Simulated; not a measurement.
# InCl3 monolayer in a perpendicular field, part 2 of 2

What dipole does a perpendicular field induce in the InCl3 monolayer, and does the gap follow? A positive field points along +c.

Plane-wave DFT, PBE-D3(BJ), built-in PAW.

So far. Step 2 (Relaxing the slab): The lattice constant a goes from 6.052 to 6.469 Å.

## 3. Single point, field 0

A sawtooth potential applies the field, turning back in the middle of the vacuum. With the dipole correction the typed value is the field outside the slab. The induced dipole is small, so the SCF threshold is tight.

The cell differs from the one that the last finished run ended in (c 36.559 → 20.917 Å).

The input, input.yaml:

```yaml
crystal:
  lattice:
    - [6.4692978076, 0.0, 0.0]
    - [-3.2346489038, 5.602576246, 0.0]
    - [0.0, 0.0, 20.9169257573]
  atoms:
    - { symbol: Cl, position: [0.6460749125, 0.0, 0.4302735547] }
    - { symbol: Cl, position: [0.0, 0.6460749125, 0.4302735547] }
    - { symbol: Cl, position: [0.3539250875, 0.3539250875, 0.4302735547] }
    - { symbol: In, position: [0.3333333333, 0.6666666667, 0.5] }
    - { symbol: In, position: [0.6666666667, 0.3333333333, 0.5] }
    - { symbol: Cl, position: [0.3539250875, 0.0, 0.5697264453] }
    - { symbol: Cl, position: [0.0, 0.3539250875, 0.5697264453] }
    - { symbol: Cl, position: [0.6460749125, 0.6460749125, 0.5697264453] }
kpoints:
  mp_grid: { grid: [12, 12, 1] }
  band_path:
    path: [[0, 0, 0], [0.5, 0, 0], [0.33333333, 0.33333333, 0], [0, 0, 0]]
    npoints: 16
hamiltonian:
  xc: pbe
  dispersion: d3bj
scf:
  occupations: { method: fermi_dirac, width: 0.02585 }
  convergence: { dr2_threshold: 1.0e-10 }
efield:
  axis: 3
  dipole_correction: true
  ramp_position: 0.97
  ramp_width: 0.06
  amplitude: 0
output:
  dos: { projected: true, e_range: [-6, 5] }
  write_potential: true
  write_density: true
  volumetric_format: npy
  elf: true
```

On the command line:

```bash
$ dft run input.yaml --threads 2 --pin off --max-ram 3072MiB --backend cpu --events-out ev --progress --plain --runs-dir out
```

Numbers of over 12 decimals in the logs are rounded to 6 here.

Output:

```text
[...]
Crystal: 8 atoms, lattice volume = 758.128 Å³
Basis set: ecut = 420 eV, 14829 PW (Γ)
Bands: 42, of which v1, the nominal top of the filled ones, is band 34 counted from 1 (33 counted from 0)
Symmetry: 6 space group operations
k-points: 19 of 144 (time reversal used)
[...]
SCF iter   1: F=—  HF=-17682.713795 eV  |F-HF|=—  |Δ(HF+E_count)|=         —  Δρ=4.45e-4  dr2=8.89e-4  ethr=1.77e-3  p=0.000 e·Å  D=1.63e-14 V/Å  ΔV_dip=-0.00 eV  dr2_dipole=1.22e-9  V_vac-E_F(+/−)=6.15/6.15 eV  ⟨swp⟩=9.4  Hψ=3983  notcnv=0  defer=6
efield: sawtooth ramp at fractional position 0.9700 (set: `efield.ramp_position`, or a place that a band, a saddle search or an elastic batch's reference lends), width 0.0600; the density the first Hamiltonian is built on has a dipole p = 0.000 e·Å; the dipole correction subtracts the counter field D = 1.63e-14 V/Å, which shifts the + side's vacuum level by -0.00 eV against the − side's; the planar-averaged density in the ramp window peaks in size at 1.9e-6 e/Å³
[...]
SCF iter   2: F=—  HF=-17682.717199 eV  |F-HF|=—  |Δ(HF+E_count)|=   3.40e-3  Δρ=2.58e-4  dr2=5.52e-4  ethr=1.31e-6  p=-0.000 e·Å  D=-7.31e-6 V/Å  ΔV_dip=0.00 eV  dr2_dipole=4.92e-9  V_vac-E_F(+/−)=6.18/6.18 eV  ⟨swp⟩=3.0  Hψ=2346  notcnv=0  defer=57
[...]
SCF iter  10: F=-17682.717358 eV  HF=-17682.717358 eV  |F-HF|=1.82e-11  |Δ(HF+E_count)|=  1.93e-10  Δρ=3.04e-8  dr2=5.92e-12  ethr=1.00e-12  p=-0.000 e·Å  D=-2.39e-8 V/Å  ΔV_dip=0.00 eV  dr2_dipole=1.82e-14  V_vac-E_F(+/−)=6.19/6.19 eV  ⟨swp⟩=18.1  Hψ=2863  notcnv=0
SCF 1 converged in 10 iterations: F = -17682.717358 eV  dr2 = 5.92e-12
[...]
NSCF: frozen V_eff on 49 k-points
efield: sawtooth ramp at fractional position 0.9700 (kept from the solve that this one continues, or follows in the run), width 0.0600; the density the first Hamiltonian is built on has a dipole p = -0.000 e·Å; the dipole correction subtracts the counter field D = -2.39e-8 V/Å, which shifts the + side's vacuum level by +0.00 eV against the − side's; the planar-averaged density in the ramp window peaks in size at 8.5e-8 e/Å³
[...]
SCF converged after 10 iterations
Free energy (F): -17682.717358 eV
[...]
Internal energy: -17682.717358 eV  (E = F + TS)
E sigma→0 (E₀):  -17682.717358 eV
Fermi energy:    -3.376239 eV
Dipole field:    D = 0.000000 V/Å  (p = 0.000000 e·Å, saw-weighted, corrected)
Work function:   Φ+ = 6.1943 eV   Φ− = 6.1943 eV
Levels:          The Fermi level and band energies are counted from a zero that moves with the ramp; work functions are not
[...]
--- Band table (eV; the first three rows and the last of 19) ---
  k-point 0: bands = [... 30 lower, -5.4698, -5.4698, -5.3638, -5.3638, -1.4956, -1.0411, 1.2538, 2.4286, ... 4 higher]
  k-point 1: bands = [... 30 lower, -5.5344, -5.4993, -5.3717, -5.3587, -1.4547, -1.0441, 1.3231, 2.3878, ... 4 higher]
  k-point 2: bands = [... 30 lower, -5.6432, -5.5487, -5.3946, -5.3707, -1.3524, -1.0547, 1.5094, 2.2901, ... 4 higher]
  k-point 18: bands = [... 30 lower, -5.6822, -5.4607, -5.3641, -5.3641, -1.1384, -1.1384, 1.8255, 1.8255, ... 4 higher]
```

The job ended after 1.9 min (2 threads of Arm Neoverse N1, shared host; peak memory 1.4 GiB).

The column dr2 measures how far the density is from self-consistency, as an energy; F and HF (Harris–Foulkes) agree once it is small.

This step gave:

```yaml
gap_on_the_k_mesh: 3.850 eV
dipole_along_the_normal: 2.90e-7 e·Å
gap_along_the_path: 3.849 eV
smallest_direct_gap_along_the_path: 3.868 eV
ionisation_energy_upper_face: 8.162 eV
electron_affinity_upper_face: 4.314 eV
gap_the_smaller_of_path_and_mesh: 3.849 eV
```

Running mean over a fixed 2.8 Å (it still follows the layers) of the planar mean; the ramp of the sawtooth is left out. The electron's electrostatic potential energy less the Fermi level by z:

```csv
z (Å),electron's electrostatic potential energy less the Fermi level (eV)
3.0,6.19
3.5,6.19
4.0,6.19
4.5,6.19
5.0,6.19
5.5,6.19
6.0,6.18
6.5,6.10
7.0,5.68
7.5,4.23
8.0,2.31
8.5,0.733
9.0,-0.923
9.5,-2.51
10.0,-3.19
10.5,-3.22
11.0,-3.15
11.5,-2.29
12.0,-0.633
12.5,0.983
13.0,2.61
13.5,4.55
14.0,5.81
14.5,6.13
15.0,6.18
15.5,6.19
16.0,6.19
16.5,6.19
17.0,6.19
17.5,6.19
18.0,6.19
```

The density of states has structure finer than the step of the table below, so its rows give means over 0.25 eV, whole bins alone (the curve runs from -6 to 3.87 eV). Peaks (eV: height): -2.440: 38.7, -2.390: 42.8, -2.330: 31.3, -2.220: 36.5, -2.110: 43.5, -2.000: 41.8, 2.190: 30.2.

Density of states against energy, zero at the Fermi level of the run, which the smearing sets inside the gap; means over each step:

```csv
energy (eV),density of states (states/eV a cell)
-5.75,3.72
-5.50,0
-5.25,0
-5.00,0
-4.75,3.63
-4.50,7.76
-4.25,6.54
-4.00,7.13
-3.75,7.25
-3.50,5.87
-3.25,4.71
-3.00,8.91
-2.75,8.28
-2.50,22.3
-2.25,21.7
-2.00,18.9
-1.75,0
-1.50,0
-1.25,0
-1.00,0
-0.75,0
-0.50,0
-0.25,0
0.00,0
0.25,0
0.50,0
0.75,0
1.00,0
1.25,0
1.50,0
1.75,0.00143
2.00,1.66
2.25,15.0
2.50,0.0885
2.75,0
```

Projected DOS per atom over height of the atomic layer and energy from the Fermi level. Layers: Cl3 In2 Cl3 from below.

Values in states/eV, 22 rows by 3 columns, each cell a mean:
```
0.00 0.00 0.00
0.00 0.00 0.00
0.00 0.00 0.00
0.59 2.14 0.59
0.06 0.20 0.06
0.00 0.00 0.00
0.00 0.00 0.00
0.00 0.00 0.00
0.00 0.00 0.00
0.00 0.00 0.00
0.00 0.00 0.00
0.00 0.00 0.00
0.00 0.00 0.00
4.07 0.10 4.07
2.71 0.10 2.71
1.13 0.15 1.13
0.81 0.29 0.81
1.10 0.50 1.10
1.11 0.75 1.11
0.17 0.13 0.17
0.00 0.00 0.00
0.46 0.64 0.46
```
Columns: height of the atomic layer (Å) from 9 to 11.9; rows upwards: energy from the Fermi level (eV) from -5.96 to 3.85.

Electronic bands along the path, in eV, zero at the Fermi level of the run, which the smearing sets inside the gap:

```csv
point,band 31,band 32,band 33,band 34,band 35,band 36,band 37,band 38
Γ,-2.09,-2.09,-1.99,-1.99,1.88,2.34,4.63,5.80
halfway,-2.22,-2.15,-2.05,-2.03,2.14,2.30,5.13,5.59
M,-2.22,-2.20,-2.12,-1.99,2.17,2.38,5.30,5.60
halfway,-2.27,-2.10,-2.09,-1.97,2.19,2.32,5.28,5.31
K,-2.31,-2.08,-1.99,-1.99,2.24,2.24,5.20,5.20
halfway,-2.24,-2.14,-2.09,-1.98,2.19,2.29,5.15,5.63
Γ,-2.09,-2.09,-1.99,-1.99,1.88,2.34,4.63,5.80
```

Valence density in the ca plane at fractional y = 0.333, with atoms of Cl and In within 0.2 Å of it. It is the smooth field of the valence electrons, not physical close to the nuclei.

Values in units of 1e0 e/Å³, 9 rows by 16 columns, each cell a mean:
```
0.0 0.0 0.0 0.0 0.0 0.0 0.0 0.0 0.1 0.6 1.4 0.5 0.0 0.0 0.0 0.0
0.0 0.0 0.0 0.0 0.0 0.0 0.0 0.1 0.5 0.6 0.4 0.1 0.0 0.0 0.0 0.0
0.0 0.0 0.0 0.0 0.0 0.0 0.0 0.1 4.2 4.2 0.1 0.0 0.0 0.0 0.0 0.0
0.0 0.0 0.0 0.0 0.0 0.0 0.0 0.1 2.9 2.9 0.1 0.0 0.0 0.0 0.0 0.0
0.0 0.0 0.0 0.0 0.0 0.0 0.2 0.8 0.5 0.2 0.1 0.0 0.0 0.0 0.0 0.0
0.0 0.0 0.0 0.0 0.0 0.0 0.6 1.3 0.7 0.0 0.0 0.0 0.0 0.0 0.0 0.0
0.0 0.0 0.0 0.0 0.0 0.0 0.4 1.4 0.5 0.0 0.0 0.0 0.0 0.0 0.0 0.0
0.0 0.0 0.0 0.0 0.0 0.0 0.1 0.2 0.1 0.2 0.5 0.1 0.0 0.0 0.0 0.0
0.0 0.0 0.0 0.0 0.0 0.0 0.0 0.0 0.0 0.6 1.4 0.5 0.0 0.0 0.0 0.0
```
Columns run along c (16.0 Å, from fractional 0.08 to 0.85 of the cell), rows up along a (6.5 Å). Atoms in or near the plane, at fractional coordinates: Cl at (0.43, 0.35), In at (0.50, 0.67), Cl at (0.57, 0.00).

ELF in the ca plane at fractional y = 0.333, with atoms of Cl and In within 0.2 Å of it. It is the smooth field of the valence electrons, not physical close to the nuclei.

Ten even steps from '0' (0.00) to '9' (0.89), each cell a mean:
```
00000000000000000000000026985799842000000000
00000000000000000000000014899998631000000000
00000000000000000000001112478886410000000000
00000000000000000000011222224432100000000000
00000000000000000000012100211000000000000000
00000000000000000000012000121000000000000000
00000000000000000001112100211000000000000000
00000000000000001245542222210000000000000000
00000000000000013688986311100000000000000000
00000000000000025899899731000000000000000000
00000000000000136998569841000000000000000000
00000000000000136899679840000000000000000000
00000000000000025799999730001100000000000000
00000000000000012578997410256643100000000000
00000000000000000134553102799987420000000000
00000000000000000000000016999999631000000000
00000000000000000000000027985799842000000000
```
Columns run along c (16.0 Å, from fractional 0.08 to 0.85 of the cell), rows up along a (6.5 Å). Atoms in or near the plane, at fractional coordinates: Cl at (0.43, 0.35), In at (0.50, 0.67), Cl at (0.57, 0.00).

Electrostatic potential energy in the ca plane at fractional y = 0.333, with atoms of Cl and In within 0.2 Å of it. With pseudopotentials it is smooth inside the atoms' cores, unlike the true potential.

Values in eV, 9 rows by 16 columns, each cell a mean:
```
  3   3   3   3   3   3   3   1  -1 -11 -38  -6   3   3   3   3
  3   3   3   3   3   3   2   0 -13 -14  -6   1   3   3   3   3
  3   3   3   3   3   3   2  -3 -36 -36  -3   2   3   3   3   3
  3   3   3   3   3   3   2  -3 -32 -32  -2   2   3   3   3   3
  3   3   3   3   3   3   0 -13  -9  -7   0   2   3   3   3   3
  3   3   3   3   3   3  -8 -42 -13   0   2   3   3   3   3   3
  3   3   3   3   3   3  -4 -33  -7   1   2   2   3   3   3   3
  3   3   3   3   3   3   2  -1   0   0  -6   1   3   3   3   3
  3   3   3   3   3   3   3   2   1 -10 -40  -7   3   3   3   3
```
Columns run along c (16.0 Å, from fractional 0.08 to 0.85 of the cell; values clipped at the 3rd and 97th percentile), rows up along a (6.5 Å). Atoms in or near the plane, at fractional coordinates: Cl at (0.43, 0.35), In at (0.50, 0.67), Cl at (0.57, 0.00).

The gap is 3.85 eV, with the valence edge 8.16 eV and the conduction edge 4.31 eV under the upper vacuum level.

## 4. Atoms held, field 0.1 V/Å

input.yaml, as its differences from that of step 3:

```diff
@@ -30,5 +30,4 @@
   ramp_width: 0.06
-  amplitude: 0
+  amplitude: 0.1
 output:
-  dos: { projected: true, e_range: [-6, 5] }
   write_potential: true
@@ -36,2 +35 @@
   volumetric_format: npy
-  elf: true
```

Output:

```text
[...]
Crystal: 8 atoms, lattice volume = 758.128 Å³
Basis set: ecut = 420 eV, 14829 PW (Γ)
Bands: 42, of which v1, the nominal top of the filled ones, is band 34 counted from 1 (33 counted from 0)
Symmetry: 6 space group operations
k-points: 19 of 144 (time reversal used)
[...]
k-point 0: bands = [... 30 lower, -5.4771, -5.4771, -5.3572, -5.3572, -1.4963, -1.0415, 1.2514, 2.1969, ... 4 higher]
  k-point 1: bands = [... 30 lower, -5.5389, -5.5046, -5.3684, -5.3529, -1.4554, -1.0445, 1.3205, 2.2032, ... 4 higher]
  k-point 2: bands = [... 30 lower, -5.6411, -5.5520, -5.3957, -5.3646, -1.3529, -1.0550, 1.5059, 2.1979, ... 4 higher]
  k-point 18: bands = [... 30 lower, -5.6819, -5.4604, -5.3623, -5.3623, -1.1387, -1.1387, 1.8236, 1.8236, ... 4 higher]
[key lines of the parts left out:]
SCF converged after 11 iterations
Free energy (F): -17682.721382 eV
Fermi energy:    -3.375170 eV
Dipole field:    D = 0.019212 V/Å  (p = 0.080494 e·Å, saw-weighted, corrected)
```

The job ended after 1.9 min (2 threads; peak memory 1.2 GiB; 3.8 min of CPU time).

The dipole is 0.0805 e·Å, and the gap 3.845 eV.

## 5. Single point, field -0.1 V/Å

input.yaml, as its differences from that of step 4:

```diff
@@ -30,3 +30,3 @@
   ramp_width: 0.06
-  amplitude: 0.1
+  amplitude: -0.1
 output:
```

Output:

```text
[...]
Crystal: 8 atoms, lattice volume = 758.128 Å³
Basis set: ecut = 420 eV, 14829 PW (Γ)
Bands: 42, of which v1, the nominal top of the filled ones, is band 34 counted from 1 (33 counted from 0)
Symmetry: 6 space group operations
k-points: 19 of 144 (time reversal used)
[...]
k-point 0: bands = [... 30 lower, -5.4771, -5.4771, -5.3572, -5.3572, -1.4963, -1.0415, 1.2514, 2.1969, ... 4 higher]
  k-point 1: bands = [... 30 lower, -5.5389, -5.5046, -5.3684, -5.3529, -1.4554, -1.0445, 1.3205, 2.2032, ... 4 higher]
  k-point 2: bands = [... 30 lower, -5.6411, -5.5520, -5.3957, -5.3646, -1.3529, -1.0550, 1.5059, 2.1979, ... 4 higher]
  k-point 18: bands = [... 30 lower, -5.6819, -5.4604, -5.3623, -5.3623, -1.1387, -1.1387, 1.8236, 1.8236, ... 4 higher]
[key lines of the parts left out:]
SCF converged after 11 iterations
Free energy (F): -17682.721382 eV
Fermi energy:    -3.375170 eV
Dipole field:    D = -0.019212 V/Å  (p = -0.080494 e·Å, saw-weighted, corrected)
```

Elapsed: 1.9 min, on 2 threads; peak memory 1.2 GiB; 3.8 min of CPU time.

The dipole is -0.0805 e·Å, and the gap 3.845 eV.

## 6. Response, atoms held

This step: plane-wave DFT, PBE-D3(BJ), built-in PAW; response to a field along the normal, atoms held.

The dipoles give the slope, and the difference of two potentials shows where the field is screened.

Numbers from this step:

```
equivalent conductor thickness p/(ε₀AE) : 4.019 Å
distance between the outer atoms        : 2.917 Å
```

Dipole of the cell against applied field:

```csv
applied field (V/Å),dipole of the cell (e·Å)
-0.1000,-0.0805
0.0000,2.9e-7
0.1000,0.0805
```

Local field over the applied field, running mean. From the potentials at -0.1 and 0.1 V/Å; running mean over 2.5 Å. Local field over applied field against z:

```csv
z (Å),local field over applied field
4.07,1.000
4.50,1.000
4.94,0.999
5.37,0.997
5.81,0.991
6.25,0.975
6.68,0.934
7.12,0.852
7.55,0.728
7.99,0.586
8.42,0.444
8.86,0.329
9.30,0.254
9.73,0.221
10.17,0.210
10.75,0.210
11.18,0.221
11.62,0.254
12.06,0.329
12.49,0.444
12.93,0.586
13.36,0.728
13.80,0.852
14.24,0.934
14.67,0.975
15.11,0.991
15.54,0.997
15.98,0.999
16.41,1.000
16.85,1.000
```

Electrons, planar mean, per unit field. Induced electron density against z:

```csv
z (Å),induced electron density (e/Å³ per V/Å)
4.07,2.8e-7
4.36,6.4e-7
4.79,2.1e-6
5.08,4.8e-6
5.52,1.6e-5
5.81,3.4e-5
6.10,7.2e-5
6.54,2.1e-4
6.83,4.2e-4
7.12,7.9e-4
7.55,0.00187
7.84,0.00291
8.28,0.00354
8.57,0.00238
8.86,0.00126
9.30,1.8e-4
9.59,-7.9e-4
9.88,-0.00139
10.31,-3.9e-4
10.60,3.9e-4
11.04,0.00139
11.33,7.9e-4
11.62,-1.8e-4
12.06,-0.00126
12.35,-0.00238
12.64,-0.00354
13.07,-0.00291
13.36,-0.00187
13.80,-7.9e-4
14.09,-4.2e-4
14.38,-2.1e-4
14.82,-7.2e-5
15.11,-3.4e-5
15.40,-1.6e-5
15.83,-4.8e-6
16.12,-2.1e-6
16.56,-6.4e-7
16.85,-2.8e-7
```

The smaller of the gaps on the path and on the k-mesh, counted as 0 under 0.03 eV; in a wide-gap layer a fall can come from a state in the tilted vacuum. The gap stays at 3.85 eV for applied field from -0.1 to 0.1 V/Å.

By hand: between -0.1 and 0.1 V/Å the dipole changes by 0.1610 e·Å, a slope of 0.8049 e·Å²/V. A perfect conductor of thickness t has p = ε₀AEt, so t = 180.95 × 0.8049 / 36.245 = 4.02 Å (e/ε₀ = 180.95 V·Å, A in Å²).

The induced dipole is that of a conductor 4.02 Å thick.

## 7. Results

```json
{
  "gap without field": "3.85 eV",
  "ionisation energy, upper face": "8.16 eV",
  "electron affinity, upper face": "4.31 eV",
  "equivalent conductor thickness, atoms held": "4.02 Å"
}
```

What this shows: The induced dipole equals that of a perfect conductor 4.02 Å thick, while the outer atoms lie 2.92 Å apart; an out-of-plane ε follows only once a thickness t is chosen, by 1 − 1/ε = 4.02 Å / t. The gap stays within 0.01 eV of 3.85 eV over the fields run, up to 0.1 V/Å in size. Semilocal functionals give gaps that are too small, and excitons are not included. Spin-orbit coupling is left out, which matters for the bands of elements this heavy.

[Logs are printed without paths, hosts, clocks, repeated set-up lines and the standing remarks that a program may print on its own settings, such as how far it seeks lower states.]

[Hosts, paths, dates, database ids (printed as entryN), source tags and the programs' standing remarks are cut or masked in the printed files.]

[Maps of the electrostatic potential energy from the program leave out the sawtooth potential of an applied field or a dipole correction, so their vacuum need not be flat; planar profiles and work functions include it.]

[The density of states shown here was stored with 400 of the rows of the run's finer table, so its peaks can read low, often by over a quarter, or be missed, and its means over a window can be off by a tenth or more.]
